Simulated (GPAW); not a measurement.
# C chain with one bond drawn out by 1.4 Å: current against bias, fitted and tested on a withheld row

System: C chain with one bond drawn out by 1.4 Å, 12 C in the cell. Cell as run: a = 9.000, b = 9.000, c = 16.760 Å, angles 90.0, 90.0, 90.0°, 12 atoms.

Method: GPAW LCAO, PAW setups; Landauer transmission from Green's functions with principal layers (ASE), zero bias; GPAW LCAO, PAW setups; Landauer transmission from Green's functions with principal layers (ASE), zero bias (GPAW 26.7.0). Settings shared by all rows: DZP basis, LDA, grid spacing 0.2 Å, smearing width 0.1 eV, energies (-3, 3, 0.075) eV, broadening 0.0001 eV, 1×1×5 SCF mesh, 22 k-points along the leads, period 5.12 Å, temperature 77 K, stretch 1.4 Å. The geometry was built from estimated bond lengths and not relaxed, so the numbers describe this model structure. The currents use the zero-bias T(E) throughout, which holds only while the bias is small against the distance to the nearest feature.

Current through one cell, from the zero-bias transmission. not self-consistent under bias; the bias window is split evenly.

The table, with one value held back:

```csv
bias (V),current (μA)
0.1,0.332
0.2,0.663
0.5,?
1,3.279
1.5,4.853
2,6.362
```

Q: What current should the row at bias = 0.5 V hold? Fit a suitable law to the other rows.

**Law.** With a transmission fixed at zero bias and a window split evenly, the current is odd in the bias: the first term is the conductance and the next ones follow the change of the transmission across the window. In symbols, I = c1 V + c3 V³ + c5 V⁵, with current in μA.

**Fit.** Least squares on 5 rows gives c1 = 3.31698, c3 = -0.039249 and c5 = 0.0013138.

```csv
bias (V),computed,fit,computed − fit
0.1,0.332,0.3317,0.0003
0.2,0.663,0.6631,-0.0001
1,3.279,3.2790,0.0000
1.5,4.853,4.8530,0.0000
2,6.362,6.3620,0.0000
```

In this fit the linear term is a conductance of 0.0428 G₀ (G₀ = 77.48 μS).

**Prediction.** At bias = 0.5 V the law predicts 1.6536 μA. The computed value is 1.654 μA, within one unit of its last digit of the prediction. The row lies between fitted rows, so this is an interpolation. The miss is of the size of the rounding of the printed values.

Measured cost: 11 s on 1 thread of AMD EPYC 9R45 (Zen 5), shared host (GPAW, transmission, LDA, LCAO, C, 12 atoms, k-mesh 1×1×5, basis dzp, transverse mesh 1×1).

[Logs are printed without paths, hosts, clocks, repeated set-up lines and the standing remarks that a program may print on its own settings, such as how far it seeks lower states.]

[Hosts, paths, dates, database ids (printed as entryN), source tags and the programs' standing remarks are cut or masked in the printed files.]
